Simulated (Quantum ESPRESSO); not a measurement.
# 2H-MoSe2, 1 layer, rectangular cell, stepped through strain along the first axis, part 3 of 7

Aim: how the results for 2H-MoSe2, 1 layer, rectangular cell change with strain along the first axis.

Quantum ESPRESSO 7.5; plane-wave DFT, PBE, GBRV ultrasoft pseudopotentials.

So far. Step 2 (Variable-cell relaxation of the reference):  The last row is no step: it is a fresh SCF in the final cell with a new plane-wave basis, +0 meV from the row before. Step 3 (Relaxing the ions, -4 %): The relaxation lowers the energy by 4 meV an atom.

**4. SCF with pw.x, -4 %**

The self-consistent run of this member.

File m0.scf.in:

```
&control
  prefix = 'm0.scf'
  outdir = './out'
  pseudo_dir = './pseudo'
  calculation = 'scf'
  tprnfor = .true.
/
&system
  ibrav = 0
  nat = 6
  ntyp = 2
  ecutwfc = 40
  ecutrho = 200
  occupations = 'smearing'
  smearing = 'fd'
  degauss = 0.002
  nbnd = 30
/
&electrons
  conv_thr = 1e-09
  mixing_beta = 0.4
  electron_maxstep = 120
  mixing_mode = 'plain'
/
ATOMIC_SPECIES
  Se  78.9710  se_pbe_v1.uspp.F.UPF
  Mo  95.9500  mo_pbe_v1.uspp.F.UPF
CELL_PARAMETERS angstrom
  3.18558740832000 0.00000000000000 0.00000000000000
  0.00000000000000 5.74748835500000 0.00000000000000
  0.00000000000000 0.00000000000000 18.53106367400000
ATOMIC_POSITIONS crystal
  Se  0.999999999900 0.332468824300 0.408667657000
  Se  0.500000000000 0.832468822900 0.408667647600
  Mo  0.000000000000 0.001728978800 0.500000000000
  Mo  0.500000000000 0.501729060500 0.500000000000
  Se  0.999999999900 0.332468824300 0.591332343000
  Se  0.500000000000 0.832468822900 0.591332352400
K_POINTS automatic
  10 6 1 0 0 0
```

Launch:

```bash
$ OMP_NUM_THREADS=1 mpirun -n 4 pw.x -nk 4 -in m0.scf.in > m0.scf.out
```

What it wrote:

```text
[banner, memory and clock lines left out]
Program PWSCF v.7.5 starts
[citation notice left out]

[...]
Message from routine setup:
[...]
bravais-lattice index     =            0
     lattice parameter (alat)  =       6.0199  a.u.
     unit-cell volume          =    2289.6261 (a.u.)^3
     number of atoms/cell      =            6
     number of atomic types    =            2
     number of electrons       =        52.00
     number of Kohn-Sham states=           30
     kinetic-energy cutoff     =      40.0000  Ry
     charge density cutoff     =     200.0000  Ry
     scf convergence threshold =      1.0E-09
     mixing beta               =       0.4000
     number of iterations used =            8  plain     mixing
     Exchange-correlation= SLA  PW   PBE  PBE
                           (   1   4   3   4   0   0   0)

[...]
PseudoPot. # 1 for Se read from file:
     ./pseudo/se_pbe_v1.uspp.F.UPF
     Pseudo is Ultrasoft + core correction, Zval =  6.0
     Generated by new atomic code, or converted to UPF format
     Using radial grid of  877 points,  6 beta functions with:
                l(1) =   0
                l(2) =   0
                l(3) =   1
                l(4) =   1
                l(5) =   2
                l(6) =   2
     Q(r) pseudized with  8 coefficients,  rinner =    1.300   1.300   1.300
                                                       1.300   1.300

     PseudoPot. # 2 for Mo read from file:
     ./pseudo/mo_pbe_v1.uspp.F.UPF
     Pseudo is Ultrasoft + core correction, Zval = 14.0
     Generated by new atomic code, or converted to UPF format
     Using radial grid of  889 points,  6 beta functions with:
                l(1) =   0
                l(2) =   0
                l(3) =   1
                l(4) =   1
                l(5) =   2
                l(6) =   2
     Q(r) pseudized with  6 coefficients,  rinner =    1.000   1.000   1.000
                                                       1.000   1.000

     atomic species   valence    mass     pseudopotential
     Se                6.00    78.97100     Se( 1.00)
     Mo               14.00    95.95000     Mo( 1.00)

      4 Sym. Ops. (no inversion) found

[...]
number of k points=    24  Fermi-Dirac smearing, width (Ry)=  0.0020
[...]
Dense  grid:   109455 G-vectors     FFT dimensions: (  27,  50, 160)

     Smooth grid:    78151 G-vectors     FFT dimensions: (  25,  45, 144)

     Initial potential from superposition of free atoms

     starting charge      51.9976, renormalised to      52.0000

     negative rho (up, down):  4.694E-03 0.000E+00
     Starting wfcs are   42 randomized atomic wfcs

     per-process dynamical memory:    96.9 Mb

     Self-consistent Calculation

     iteration #  1     ecut=    40.00 Ry     beta= 0.40
     Davidson diagonalization with overlap
     ethr =  1.00E-02,  avg # of iterations =  2.0

     Threshold (ethr) on eigenvalues was too large:
     Diagonalizing with lowered threshold

     Davidson diagonalization with overlap
     ethr =  9.21E-04,  avg # of iterations =  1.0

     negative rho (up, down):  4.865E-03 0.000E+00

     total energy              =    -453.18485222 Ry
     estimated scf accuracy    <       0.51046444 Ry

     iteration #  2     ecut=    40.00 Ry     beta= 0.40
[...]
negative rho (up, down):  4.724E-03 0.000E+00

[...]
total energy              =    -453.24250982 Ry
     estimated scf accuracy    <       1.22865690 Ry

     iteration #  3     ecut=    40.00 Ry     beta= 0.40
[...]
negative rho (up, down):  4.725E-03 0.000E+00

[...]
total energy              =    -453.36883417 Ry
     estimated scf accuracy    <       0.01891440 Ry

     iteration #  4     ecut=    40.00 Ry     beta= 0.40
[...]
negative rho (up, down):  4.780E-03 0.000E+00

[...]
total energy              =    -453.36983324 Ry
     estimated scf accuracy    <       0.05252894 Ry

     iteration #  5     ecut=    40.00 Ry     beta= 0.40
[...]
negative rho (up, down):  4.799E-03 0.000E+00

[...]
total energy              =    -453.37915570 Ry
     estimated scf accuracy    <       0.00856545 Ry

     iteration #  6     ecut=    40.00 Ry     beta= 0.40
[...]
negative rho (up, down):  4.806E-03 0.000E+00

[...]
total energy              =    -453.37995809 Ry
     estimated scf accuracy    <       0.00042992 Ry

[...]
iteration # 12     ecut=    40.00 Ry     beta= 0.40
[...]
negative rho (up, down):  4.817E-03 0.000E+00

[...]
total energy              =    -453.38019796 Ry
     estimated scf accuracy    <       0.00000017 Ry

     iteration # 13     ecut=    40.00 Ry     beta= 0.40
[...]
negative rho (up, down):  4.817E-03 0.000E+00

[...]
total energy              =    -453.38019796 Ry
     estimated scf accuracy    <       0.00000002 Ry

     iteration # 14     ecut=    40.00 Ry     beta= 0.40
[...]
negative rho (up, down):  4.817E-03 0.000E+00

[...]
total energy              =    -453.38019797 Ry
     estimated scf accuracy    <          1.4E-09 Ry

     iteration # 15     ecut=    40.00 Ry     beta= 0.40
[...]
negative rho (up, down):  4.817E-03 0.000E+00

[...]
End of self-consistent calculation

          k = 0.0000 0.0000 0.0000 (  9771 PWs)   bands (ev):

   -60.5240 -60.4994 -34.7758 -34.7038 -34.6467 -34.5037 -34.4891 -34.4326
   -14.0811 -13.1129 -12.2580 -12.1579  -5.5706  -5.2565  -4.6362  -3.6151
    -2.1067  -1.9340  -1.8890  -1.8000  -1.4949  -0.8623  -0.6176  -0.5657
    -0.2049   0.0925   2.3691   2.6700   3.1684   3.2862

          k = 0.0000 0.0924 0.0000 (  9744 PWs)   bands (ev):

   -60.5223 -60.5010 -34.7580 -34.7000 -34.6506 -34.5223 -34.4853 -34.4364
   -13.9856 -13.0605 -12.4229 -12.2376  -5.3192  -5.1371  -4.4394  -3.6224
    -2.1672  -2.0590  -2.0293  -1.8213  -1.3976  -0.7782  -0.7537  -0.7121
    -0.2284  -0.0150   2.4010   2.4818   2.8271   2.9188

[...]
the Fermi energy is     1.0445 ev

!    total energy              =    -453.38019797 Ry
     estimated scf accuracy    <          5.6E-10 Ry
     smearing contrib. (-TS)   =      -0.00000000 Ry
     internal energy E=F+TS    =    -453.38019797 Ry

     The total energy is F=E-TS. E is the sum of the following terms:
     one-electron contribution =   -1842.40760951 Ry
     hartree contribution      =     924.75578806 Ry
     xc contribution           =    -157.72098371 Ry
     ewald contribution        =     621.99260719 Ry

     convergence has been achieved in  15 iterations

     negative rho (up, down):  4.817E-03 0.000E+00

     Forces acting on atoms (cartesian axes, Ry/au):

     atom    1 type  1   force =     0.00000000    0.00005128    0.00002767
     atom    2 type  1   force =     0.00000000    0.00004935    0.00002903
     atom    3 type  2   force =     0.00000000   -0.00010982    0.00000000
     atom    4 type  2   force =     0.00000000   -0.00009143    0.00000000
     atom    5 type  1   force =     0.00000000    0.00005128   -0.00002767
     atom    6 type  1   force =     0.00000000    0.00004935   -0.00002903

     Total force =     0.000184     Total SCF correction =     0.000055
     SCF correction compared to forces is large: reduce conv_thr to get better values

[...]
```

It took 65 s on 4 MPI ranks of Arm Neoverse V1, shared host; peak memory 0.84 GiB; 4.3 min of CPU time.

Read from the output:

* free energy: -6168.5518 eV
* Fermi energy: 1.044 eV
* valence top, on the run's zero: 0.2936 eV
* conduction bottom, on the run's zero: 1.827 eV
* gap by band count: 1.533 eV

**5. Electrostatic potential, -4 %**

plot_num = 11 writes the bare and Hartree potential, from which vacuum levels or, in a crystal, the mean potential are read.

File m0.pot.in:

```
&inputpp
  prefix = 'm0.scf'
  outdir = './out'
  filplot = 'm0.pot.dat'
  plot_num = 11
/
```

Launch:

```bash
$ OMP_NUM_THREADS=1 mpirun -n 4 pp.x -in m0.pot.in > m0.pot.out
```

What it wrote:

```text
[banner, memory and clock lines left out]
Program POST-PROC v.7.5 starts

          URL

     ./out/m0.scf.save/

     IMPORTANT: XC functional enforced from input :
     Exchange-correlation= PBE
                           (   1   4   3   4   0   0   0)
     Any further DFT definition will be discarded
     Please, verify this is what you really want

     negative rho (up, down):  4.817E-03 0.000E+00

     Calling punch_plot, plot_num =  11
     Writing data to file  m0.pot.dat
     Message from routine chdens:
     namelist plot not found or invalid, exiting
```

Wall time 1.1 s (4 MPI ranks); peak memory 0.12 GiB.

Numbers from this step:

| Quantity | Value |
| --- | --- |
| slope of the potential above | 9.50e-5 eV/Å |
| upper vacuum line continued to the top atoms, over the valence top | 5.232 eV |
| slope of the potential below | -5.97e-5 eV/Å |
| lower vacuum line continued to the bottom atoms, over the valence top | 5.232 eV |
| vacuum level at the upper face over the valence top of the mesh | 5.232 eV |
| vacuum level at the lower face over the valence top of the mesh | 5.232 eV |

Electrostatic potential energy of an electron; zero at the highest filled level of the SCF mesh. The potential energy, planar mean by z:

z (Å), potential energy, planar mean (eV) and a bar from the least value:
```
      0.0        5.2 ##############################
      0.5        5.2 ##############################
      1.0        5.2 ##############################
      1.5        5.2 ##############################
      2.0        5.2 ##############################
      2.5        5.2 ##############################
      3.0        5.2 ##############################
      3.5        5.2 ##############################
      4.0        5.2 ##############################
      4.5        5.2 ##############################
      5.0        5.2 ##############################
      5.5        5.1 ##############################
      6.0        4.7 #############################
      6.5        3.0 ############################
      7.0       -4.8 ###################
      7.5      -16.3 ######
      8.0      -10.4 #############
      8.5       -5.9 ##################
      9.0      -20.9 #
      9.5      -22.0 
     10.0       -6.4 #################
     10.5       -9.6 ##############
     11.0      -16.6 ######
     11.5       -5.6 ##################
     12.0        2.7 ###########################
     12.5        4.7 #############################
     13.0        5.1 ##############################
     13.5        5.2 ##############################
     14.0        5.2 ##############################
     14.5        5.2 ##############################
     15.0        5.2 ##############################
     15.5        5.2 ##############################
     16.0        5.2 ##############################
     16.5        5.2 ##############################
     17.0        5.2 ##############################
     17.5        5.2 ##############################
     18.0        5.2 ##############################
```

(Part 3 of 7 ends here.)

[Logs are printed without paths, hosts, clocks, repeated set-up lines and the standing remarks that a program may print on its own settings, such as how far it seeks lower states.]

[Hosts, paths, dates, database ids (printed as entryN), source tags and the programs' standing remarks are cut or masked in the printed files.]

[Maps of the electrostatic potential energy from the unnamed code leave out the sawtooth potential of an applied field or a dipole correction, so their vacuum need not be flat; planar profiles and work functions include it.]
